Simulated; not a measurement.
# Which settings matter for the resistivity of PW (Pnma)

Aim: find which meshes, smearing and cutoff the coupling and resistivity of PW (Pnma) need. The first relaxation steps of the session are not shown, so no cell shown is the starting entry, unless a step says so.

Main program and level: unnamed code; DFT LDA, scalar-relativistic, plane waves, PAW; PAW set soft_1.

### 1. The cell after earlier relaxation steps

It takes space group Pnma (No. 62, orthorhombic). The conventional cell has a = 5.664 Å, b = 3.212 Å, c = 6.187 Å, α = 90.00°, β = 90.00°, γ = 90.00°. Nearest to P lie 6 W at 2.44 to 2.52 Å and 2 P at 2.74 Å. W has 6 P at 2.44 to 2.52 Å nearest. Farther neighbours are not listed.

Structure file:

```cif
data_structure
_symmetry_space_group_name_H-M 'Pnma'
_symmetry_Int_Tables_number 62
_cell_length_a 5.6642
_cell_length_b 3.2120
_cell_length_c 6.1869
_cell_angle_alpha 90.000
_cell_angle_beta 90.000
_cell_angle_gamma 90.000
_cell_volume 112.56
loop_
_atom_site_label
_atom_site_type_symbol
_atom_site_symmetry_multiplicity
_atom_site_Wyckoff_symbol
_atom_site_fract_x
_atom_site_fract_y
_atom_site_fract_z
_atom_site_occupancy
P1 P 4 c 0.81780 0.75000 0.56529 1
W1 W 4 c 0.98661 0.75000 0.18817 1
```

### 2. Relaxing tightly for phonons

Phonons are second derivatives about the minimum, so the remaining forces must be small: the thresholds are tightened. Earlier relaxation steps are not shown.

input.yaml reads:

```yaml
crystal:
  lattice:
    - [5.664208684, 0.0, 0.0]
    - [0.0, 3.2119879513, 0.0]
    - [0.0, 0.0, 6.1868930363]
  atoms:
    - { symbol: P, position: [0.8177970899, 0.75, 0.5652864441] }
    - { symbol: P, position: [0.1822029101, 0.25, 0.4347135559] }
    - { symbol: P, position: [0.6822029101, 0.25, 0.0652864441] }
    - { symbol: P, position: [0.3177970899, 0.75, 0.9347135559] }
    - { symbol: W, position: [-0.0133873517, 0.75, 0.1881653383] }
    - { symbol: W, position: [0.0133873517, 0.25, 0.8118346617] }
    - { symbol: W, position: [0.5133873517, 0.25, 0.6881653383] }
    - { symbol: W, position: [0.4866126483, 0.75, 0.3118346617] }
kpoints:
  mp_grid: { grid: [6, 8, 5] }
hamiltonian:
  xc: lda
  pseudopotentials: { kind: paw, paw: { folder: soft_1 }, xc_functional: pbe }
scf:
  occupations: { method: methfessel_paxton, width: 0.2 }
output:
  forces: true
  stress: true
  eigenvalues: true
relax:
  adjacent_minimum: "off"
  f_tol: 0.001
  max_steps: 60
  cell: { stress_tol: 0.01 }
```

Started as:

```sh
> dft run input.yaml --threads 8 --pin off --max-ram 20480MiB --backend cpu --events-out ev --progress --plain --runs-dir out
```

Numbers of over 12 decimals in the logs are rounded to 6 here.

Log:

```text
[the first part of the log is left out]
  atom   2  P     -0.00027495     0.00000000     0.00014843
  atom   3  P     -0.00027495     0.00000000    -0.00014843
  atom   4  P      0.00027495     0.00000000     0.00014843
  atom   5  W      0.00002986     0.00000000     0.00028128
  atom   6  W     -0.00002986     0.00000000    -0.00028128
  atom   7  W     -0.00002986     0.00000000     0.00028128
  atom   8  W      0.00002986     0.00000000    -0.00028128
  max |Σ_I F_I| component: 2.82e-18 eV/Å
--- Stress (GPa, compression-positive) ---
        0.000006       0.000000       0.000000
        0.000000       0.000865       0.000000
        0.000000       0.000000      -0.001100
  P = ⅓ Tr σ = -0.0001 GPa (-0.001 kbar)
--- Band table (eV; the first three rows and the last of 60) ---
  k-point 0: bands = ["-55.7586", "-55.7323", "-55.7185", "-55.6923", "-20.3706", "-20.2998", "-20.2354", "-20.2287", "-20.0268", "-19.9727", "-19.9058", "-19.8576", "-19.8054", "-19.7983", "-19.7966", "-19.7609", "3.4510", "5.7626", "6.5987", "7.7293", "10.2134", "10.3095", "12.4872", "12.5138", "13.3984", "13.8289", "13.9911", "14.0446", "14.1848", "14.8250", "15.0353", "15.7821", "16.4605", "17.0452", "17.3217", "17.4657", "17.5019", "17.7182", "17.8930", "18.9625", "19.3509", "19.6092", "19.8316", "20.2228", "20.5993", "20.6424"]
  k-point 1: bands = ["-55.7570", "-55.7375", "-55.7133", "-55.6938", "-20.3630", "-20.3021", "-20.2369", "-20.2270", "-20.0224", "-19.9792", "-19.8961", "-19.8512", "-19.8170", "-19.8096", "-19.7884", "-19.7666", "3.6179", "5.4256", "6.7945", "7.6462", "9.7552", "11.3008", "11.7279", "12.7045", "13.2196", "13.9409", "14.1292", "14.2346", "14.3324", "14.7593", "15.1259", "15.9607", "16.4619", "16.5179", "16.6158", "17.0152", "17.4899", "17.8148", "18.2531", "18.5719", "19.0210", "19.9348", "20.5452", "20.5962", "20.7169", "20.8016"]
  k-point 2: bands = ["-55.7525", "-55.7456", "-55.7052", "-55.6984", "-20.3425", "-20.3175", "-20.2328", "-20.2267", "-20.0105", "-19.9943", "-19.8724", "-19.8440", "-19.8367", "-19.8211", "-19.7849", "-19.7777", "4.0872", "4.7557", "7.1199", "7.4237", "9.9450", "10.7053", "12.4383", "12.6976", "13.1768", "14.0938", "14.1884", "14.3058", "14.5006", "14.6478", "15.2563", "15.7569", "16.1943", "16.2431", "16.5470", "16.6456", "16.8049", "17.4150", "18.2251", "18.8149", "19.1316", "19.6499", "20.8432", "21.0821", "21.5473", "21.6357"]
  k-point 59: bands = ["-55.7179", "-55.7179", "-55.7179", "-55.7179", "-20.2615", "-20.2615", "-20.2615", "-20.2615", "-20.0726", "-20.0726", "-20.0726", "-20.0726", "-19.8475", "-19.8475", "-19.8475", "-19.8475", "6.7889", "6.7889", "6.7889", "6.7889", "10.8733", "10.8733", "10.8733", "10.8733", "13.5333", "13.5333", "13.5333", "13.5333", "14.2996", "14.2996", "14.2996", "14.2996", "16.2167", "16.2167", "16.2167", "16.2167", "18.8909", "18.8909", "18.8909", "18.8909", "20.6877", "20.6877", "20.6877", "20.6877", "21.5311", "21.5311"]
--- Relaxed structure (4 steps of the walk, 4 accepted, 1 SCFs on fresh bases) ---
  F+E_penalty+E_count = -43430.50114674 eV   max|allowed force component| = 2.813e-4 eV/Å   (the final SCF, on the basis selected at the relaxed cell)
  cell:  # Å, volume = 112.5432 Å³
    - [5.661195, 0.0, 0.0]
    - [0.0, 3.211775, 0.0]
    - [0.0, 0.0, 6.189648]
  atoms:
    - { symbol: P, position: [0.817853, 0.750000, 0.565160] }
    - { symbol: P, position: [0.182147, 0.25, 0.434840] }
    - { symbol: P, position: [0.682147, 0.25, 0.065160] }
    - { symbol: P, position: [0.317853, 0.750000, 0.934840] }
    - { symbol: W, position: [-0.013303, 0.750000, 0.188097] }
    - { symbol: W, position: [0.013303, 0.25, 0.811903] }
    - { symbol: W, position: [0.513303, 0.25, 0.688097] }
    - { symbol: W, position: [0.486697, 0.750000, 0.311903] }
```

Run time: 8.9 s. Hardware: 8 threads of Arm Neoverse V2, shared host; peak memory 0.68 GiB; 67 s of CPU time.

Little changed from the start: no atom moved by 0.005 Å and no cell edge by 0.1 %.

This step gave:

```yaml
pressure: -7.61e-5 GPa
volume_per_atom: 14.07 Å³/atom
metallic_on_mesh: yes
gap_on_the_k_mesh: 0 eV
```

The largest force is now 2.8e-4 eV/Å and the largest stress component 0.0011 GPa, small enough for phonons.

### 3. Electron–phonon run: k mesh 6×10×5

The k mesh carries the ground state and the response; it alone departs from the middle rung (q 2×2×1, k 4×8×4, scattering 8×12×8, Methfessel–Paxton 0.2 eV or Gaussian 0.15 eV for a magnet, default cutoff).

input.yaml reads:

```yaml
crystal:
  lattice:
    - [5.6611950191, 0.0, 0.0]
    - [0.0, 3.2117751036, 0.0]
    - [0.0, 0.0, 6.1896478092]
  atoms:
    - { symbol: P, position: [0.8178528666, 0.75, 0.5651602626] }
    - { symbol: P, position: [0.1821471334, 0.25, 0.4348397374] }
    - { symbol: P, position: [0.6821471334, 0.25, 0.0651602626] }
    - { symbol: P, position: [0.3178528666, 0.75, 0.9348397374] }
    - { symbol: W, position: [-0.0133031609, 0.75, 0.1880970021] }
    - { symbol: W, position: [0.0133031609, 0.25, 0.8119029979] }
    - { symbol: W, position: [0.5133031609, 0.25, 0.6880970021] }
    - { symbol: W, position: [0.4866968391, 0.75, 0.3119029979] }
kpoints:
  mp_grid: { grid: [6, 10, 5] }
hamiltonian:
  xc: lda
  pseudopotentials: { kind: paw, paw: { folder: soft_1 }, xc_functional: pbe }
scf:
  occupations: { method: methfessel_paxton, width: 0.2 }
output:
  eigenvalues: true
phonons:
  method: dfpt
  qmesh: [2, 2, 1]
  temperatures: { t_max: 1000, t_step: 50 }
  qpath:
    path:
      - [[0.0, 0.0, 0.0], [0.5, 0.0, 0.0], [0.5, 0.5, 0.0], [0.0, 0.5, 0.0], [0.0, 0.0, 0.0], [0.0, 0.0, 0.5], [0.5, 0.0, 0.5], [0.5, 0.5, 0.5], [0.0, 0.5, 0.5], [0.0, 0.0, 0.5]]
      - [[0.5, 0.0, 0.0], [0.5, 0.0, 0.5]]
      - [[0.0, 0.5, 0.0], [0.0, 0.5, 0.5]]
      - [[0.5, 0.5, 0.0], [0.5, 0.5, 0.5]]
    npoints: 10
  electrical_resistivity:
    mesh: [8, 12, 8]
    temperatures: [20.0, 50.0, 80.0, 100.0, 150.0, 200.0, 273.0, 300.0, 400.0, 500.0, 600.0, 800.0]
  superconductivity: { mesh: [8, 12, 8], eliashberg_equations: false }
```

Log:

```text
[...]
Crystal: 8 atoms, lattice volume = 112.543 Å³
Basis set: ecut = 420 eV, 2209 PW (Γ), exchange–correlation on 80×48×96 points (8 copies of the dense FFT grid, shifted against one another)
Bands: 46, of which v1, the nominal top of the filled ones, is band 38 counted from 1 (37 counted from 0)
Symmetry: 8 space group operations
k-points: 72 of 300
[...]
SCF iter   1: F=—  HF=-43431.444739 eV  |F-HF|=—  |Δ(HF+E_count)|=         —  Δρ=4.90e-2  dr2=2.50e0  ethr=3.10e-3  ⟨swp⟩=6.0  Hψ=14064  notcnv=0
[...]
SCF iter  10: F=-43430.509429 eV  HF=-43430.509429 eV  |F-HF|=2.18e-11  |Δ(HF+E_count)|=  2.91e-11  S|Δr|=    0.00e0  Δρ=1.61e-8  dr2=2.82e-13  ethr=1.00e-12  ⟨swp⟩=11.3  Hψ=14973  notcnv=0
SCF 1 converged in 10 iterations: F = -43430.509429 eV  dr2 = 2.82e-13
[...]
phonons: the bands overlap, so this run is a metal and interpolates without the dipole-dipole term. If the crystal is really an insulator or semiconductor, its LO-TO splitting is missing
NSCF: frozen V_eff on 72 k-points
[...]
DFPT response loops at q = (0, 0, 0) (fractional): preconditioner auto → Kerker (q_TF=auto, 2.555 Å⁻¹) (partly filled bands, converged f_vac=0.000); β = 1.00, the filter's whole step (`scf.mixing.beta` (0.50) is not read by the response loops under this deck's `scf.mixing.preconditioner`; to damp them name `kerker` or `kerker_dos`, under which they read `scf.mixing.beta`, and type it under 1.00, their step now; both keys bind the ground state too); Broyden in place of MSR1
[...]
SCF iter   1: F=—  HF=-43431.444739 eV  |F-HF|=—  |Δ(HF+E_count)|=         —  Δρ=4.90e-2  dr2=2.50e0  ethr=3.10e-3  ⟨swp⟩=6.0  Hψ=14064  notcnv=0
[...]
SCF iter  10: F=-43430.509429 eV  HF=-43430.509429 eV  |F-HF|=2.91e-11  |Δ(HF+E_count)|=  2.91e-11  S|Δr|=    0.00e0  Δρ=1.56e-8  dr2=2.80e-13  ethr=1.00e-12  ⟨swp⟩=2.3  Hψ=6384  notcnv=0
SCF 2 converged in 10 iterations: F = -43430.509429 eV  dr2 = 2.80e-13
[...]
SCF converged after 10 iterations
Stability not checked: this state was not tested for a lower state beside it, because cold or Methfessel-Paxton smearing, or corrected tetrahedra, fill the levels in a way that the test cannot read (fill_not_monotonic; see scf.lower_state_search)
Free energy (F): -43430.509429 eV
[...]
Internal energy: -43430.512056 eV  (E = F + TS)
E sigma→0 (E₀):  -43430.510086 eV
Entropy (-TS):   0.002627 eV (0.328 meV/atom)
Fermi energy:    18.427459 eV
[...]
--- Band table (eV; the first three rows and the last of 72) ---
  k-point 0: bands = [... 34 lower, 17.3210, 17.4656, 17.5020, 17.7178, 17.8933, 18.9626, 19.3515, 19.6094, ... 4 higher]
  k-point 1: bands = [... 34 lower, 16.6157, 17.0149, 17.4893, 17.8144, 18.2529, 18.5722, 19.0214, 19.9349, ... 4 higher]
  k-point 2: bands = [... 34 lower, 16.5467, 16.6450, 16.8044, 17.4148, 18.2248, 18.8147, 19.1318, 19.6501, ... 4 higher]
  k-point 71: bands = [... 34 lower, 16.2164, 16.2164, 18.8904, 18.8904, 18.8904, 18.8904, 20.6881, 20.6881, ... 4 higher]
--- Phonons (Γ-DFPT): 6 representative perturbations + reference (Σ response iterations 28) ---
  ASR residual: 4.060e-6 → 0.000e0 eV/Å²; symmetrization residual: 1.855e-7 eV/Å²
  ASR residual per site (eV/Å²): 4.06e-6 4.06e-6 4.06e-6 4.06e-6 2.64e-6 2.64e-6 2.64e-6 2.64e-6
  Γ frequencies (cm⁻¹): 0.00 0.00 0.00 129.62 131.14 142.48 154.49 155.26 168.16 177.87 187.53 191.92 302.67 324.25 330.04 330.88 336.91 338.30 360.65 377.83 383.11 414.46 423.48 431.70
--- Phonons (arbitrary-q DFPT): 4 irreducible q on the 2×2×1 mesh ---
  q = [0.0000, 0.0000, 0.0000] (star 1, of the zone-centre solve; hermiticity 1.93e-8, symmetrization 2.07e-14): -0.00 -0.00 -0.00 129.62 131.14 142.48 154.49 155.26 168.16 177.87 187.53 191.92 302.67 324.25 330.04 330.88 336.91 338.30 360.65 377.83 383.11 414.46 423.48 431.70
  q = [0.0000, -0.5000, 0.0000] (star 1, 6 solved perturbations on 96 of 300 k-point pairs; hermiticity 1.35e-8, symmetrization 5.24e-14): 100.31 100.31 126.73 126.73 147.86 147.86 147.89 147.89 158.28 158.28 163.20 163.20 319.44 319.44 332.42 332.42 390.66 390.66 395.36 395.36 405.81 405.81 409.87 409.87
[...]
sum rule: each row above includes the acoustic sum rule's correction from the zone centre's row sums; it moved no ω² by more than (0.19 cm⁻¹)²
  mesh force constants: q→R imaginary residual 0.00e0; ASR residual 4.060e-6 → 0.000e0 eV/Å²; symmetrization residual 1.776e-15 eV/Å²
  interpolated dispersion: 124 rows × 24 modes
  density of states and harmonic sums: on the 12×20×10 q-mesh, interpolated from the force constants of a 2×2×1 supercell (no non-analytic term)
  largest difference from the sums on the solved wave vectors: F 1.48e-1 eV, S 2.12e-4 and C_V 6.45e-5 eV/K
  zero-point energy: 0.375482 eV/cell   skipped modes (ω ≤ 0): 3   left out of the sums: 5.21e-5 of the cell's modes: C_V's classical limit lies that fraction below 3 k_B per atom; for a crystal, a wire or a layer, F and S can be off by more, and a phonons.interpolated_qmesh denser along its periods is the remedy for the sampling
--- Electrical resistivity: potentials and phonons of a 2×2×1 supercell ---
  scattering by harmonic phonons alone, with no dipole-dipole term; scattering by other electrons, impurities, surfaces and spin disorder is left out, and so is spin–orbit coupling
  the resistivity is that of a variational response, whose dependence on the energy is improved iteratively
  at the Fermi level of each mesh (of a tensor a third of its trace):
           mesh   spin    states/(eV spin)  plasma energy (eV)         λ      λ_tr    ħω_log (meV)
         8×12×8                     1.4986              3.6653    0.3985    0.4058          20.354
          4×6×4                     1.6947              3.5405    0.4502    0.4554          20.524
  resistivity on the deck's mesh, µΩ·cm:
     T (K)       trace/3  mesh converged            xx            yy            zz    lowest order   relaxation time
     20.00     1.9115e-2              no     1.0837e-2     1.7367e-2     2.9139e-2       3.9616e-2         2.2358e-2
     50.00      1.3481e0              no     8.3469e-1      1.2927e0      1.9169e0        1.8401e0          1.3455e0
     80.00      4.8892e0              no      3.0169e0      4.6676e0      6.9832e0        5.5583e0          4.7688e0
    100.00      7.7156e0              no      4.7614e0      7.3336e0      1.1052e1        8.3885e0          7.5002e0
    150.00      1.5209e1              no      9.4521e0      1.4360e1      2.1816e1        1.5850e1          1.4790e1
    200.00      2.2776e1              no      1.4256e1      2.1454e1      3.2618e1        2.3384e1          2.2187e1
    273.00      3.3568e1              no      2.1180e1      3.1611e1      4.7914e1        3.4176e1          3.2754e1
    300.00      3.7480e1              no      2.3708e1      3.5305e1      5.3428e1        3.8102e1          3.6583e1
    400.00      5.1700e1              no      3.2973e1      4.8777e1      7.3350e1        5.2425e1          5.0500e1
    500.00      6.5681e1              no      4.2200e1      6.2081e1      9.2762e1        6.6575e1          6.4173e1
    600.00      7.9604e1              no      5.1499e1      7.5380e1      1.1193e2        8.0757e1          7.7788e1
    800.00      1.0768e2              no      7.0561e1      1.0237e2      1.5010e2        1.0972e2          1.0525e2
  mean free path at 20 K (of a tensor a third of its trace): 12476 nm by what each carries, 9953 by the Fermi surface alone
  Hall coefficient in a weak field at 20 K (a third of the trace): -1.862e-10 m³/C (how far it moves between the two finest meshes is not known); by each state's relaxation time: -2.660e-10 m³/C; by a constant relaxation time: -1.411e-10 m³/C
[...]
the resistivity times a path that all electrons share, by the Fermi surface of the deck's mesh alone (a third of the trace): 1.823e-15 Ω·m²
  not converged in the mesh (λ; λ_tr; the resistivity at 20 K by 34.16 %; the resistivity at 50 K by 36.78 %; the resistivity at 80 K by 39.53 %; the resistivity at 100 K by 40.21 %; the resistivity at 150 K by 40.53 %; the resistivity at 200 K by 39.85 %; the resistivity at 273 K by 38.21 %; the resistivity at 300 K by 37.57 %; the resistivity at 400 K by 35.41 %; the resistivity at 500 K by 33.70 %; the resistivity [...]
  vibrations of 4 cells: unjudged by the run; compare a larger repeat
  the changes of the potential over all sites missed a rigid shift's by 0.00 % (the site terms' by 0.06 %)
  between the force constants' wavevectors the phonons are obtained by Fourier interpolation alone: along a vector of fewer than three repeats the shortest translation of the supercell is 6.190 Å, and under 7.500 Å the phonon self-energy is left out by default: enlarge phonons.supercell (under dfpt, phonons.qmesh)
--- Superconductivity: potentials and phonons of a 2×2×1 supercell ---
  pairing by harmonic phonons, in the closed forms alone; spin fluctuations are left out, and so is spin–orbit coupling
           mesh         λ    ħω_log (meV)  μ* declared at (meV)
         8×12×8    0.3985          20.354               25.893
          4×6×4    0.4502          20.524               26.077
  λ by the species' shares of the modes' patterns: P 0.1036, W 0.2949
  transition temperature on the deck's mesh (K), isotropic and anisotropic, restricted to the Fermi surface (FSR) and over the full bandwidth (FBW), and the last with the density of states resolved in a narrower window:
        μ*   McMillan   Allen–Dynes      iso. FSR      iso. FBW    aniso. FSR    aniso. FBW  narrow window
      0.08      1.512         1.539             -             -             -             -              -
      0.10      0.970         0.986             -             -             -             -              -
      0.12      0.570         0.578             -             -             -             -              -
      0.13      0.419         0.424             -             -             -             -              -
      0.14      0.297         0.301             -             -             -             -              -
      0.16      0.132         0.133             -             -             -             -              -
      0.20      0.011         0.012             -             -             -             -              -
  not judged without the Eliashberg equations: between neighbouring meshes, the two finest first, λ moves by 12.99 %
  vibrations of 4 cells: unjudged by the run; compare a larger repeat
[...]
```

Elapsed: 4.9 min, on 8 threads; peak memory 2.6 GiB.

In the SCF lines HF is the Harris–Foulkes energy and dr2 the Hartree energy of the density residual, in eV; the loop may stop once dr2 is under the threshold and the program's other checks hold. Hψ counts applications of the Hamiltonian.

This step gave:

- zero point energy: 0.3755 eV/cell
- share of imaginary modes in the plain interpolation between solved wavevectors: 0
- highest frequency, solved or plainly interpolated: 431.7 cm⁻¹
- Debye temperature (second moment): 519 K
- resistivity at 300 K: 37.48 μΩ cm, mean of the axes
- coupling constant λ: 0.3985
- density of states at the Fermi level: 1.499 states/eV a spin and cell
- log mean phonon energy ħω_log: 20.35 meV
- transport coupling constant λ_tr: 0.3971, 0.4117, 0.4086 (xx, yy, zz)
- Drude plasma energy: 4.325, 3.631, 2.901 eV (xx, yy, zz)
- resistivity times mean free path: 12.28, 17.09, 25.32 × 10⁻¹⁶ Ω m² (xx, yy, zz)
- second-moment phonon energy ħω₂: 25.89 meV

[end of part 1 of 8]

[Logs are printed without paths, hosts, clocks, repeated set-up lines and the standing remarks that a program may print on its own settings, such as how far it seeks lower states.]

[Hosts, paths, dates, database ids (printed as entryN), source tags and the programs' standing remarks are cut or masked in the printed files.]
